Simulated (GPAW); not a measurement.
Computed results, one entry a study.

```json
{"subject": "CO/Ti(0001): work function by functional and basis", "lattice_ang": [[2.95, 0.0, 0.0], [1.475, 2.5548, 0.0], [0.0, 0.0, 28.0292]], "atoms": [["Ti", 0.6667, 0.6667, 0.3211], ["Ti", 0.0, 0.0, 0.4047], ["Ti", 0.6489, 0.7022, 0.4884], ["Ti", 0.9379, 0.1243, 0.5691], ["C", 0.572, 0.856, 0.6246], ["O", 0.5834, 0.8331, 0.6666]], "method": "GPAW, PAW setups; slab in vacuum (and 1 further level or step)", "program": "GPAW 26.7.0", "settings_of_one_run": "mode pw, cutoff 500 eV, PBE, k mesh (12, 12), fermi-dirac smearing, smearing width 0.1 eV, nbands 160, dipole on, probe 6.8 Å", "cost": "10 runs, 6.5 h in all on 1 thread of Arm Neoverse V1, shared host (the runs of this entry)", "notes": "This run has no spin polarisation, although Ti can carry a moment. The runs had no spin polarisation, so a magnetic state, which thin layers of d-metal atoms can have, wasn’t tested. The in-plane lattice was kept as typed, which isn’t the functional’s own and leaves some strain; spin-orbit coupling and temperature are left out.", "results": {"work_function_upper_and_lower_face": "6.335 and 4.415 eV", "dipole_along_the_normal": "-0.0797 e Å"}}
```

[Logs are printed without paths, hosts, clocks, repeated set-up lines and the standing remarks that a program may print on its own settings, such as how far it seeks lower states.]

[Hosts, paths, dates, database ids (printed as entryN), source tags and the programs' standing remarks are cut or masked in the printed files.]
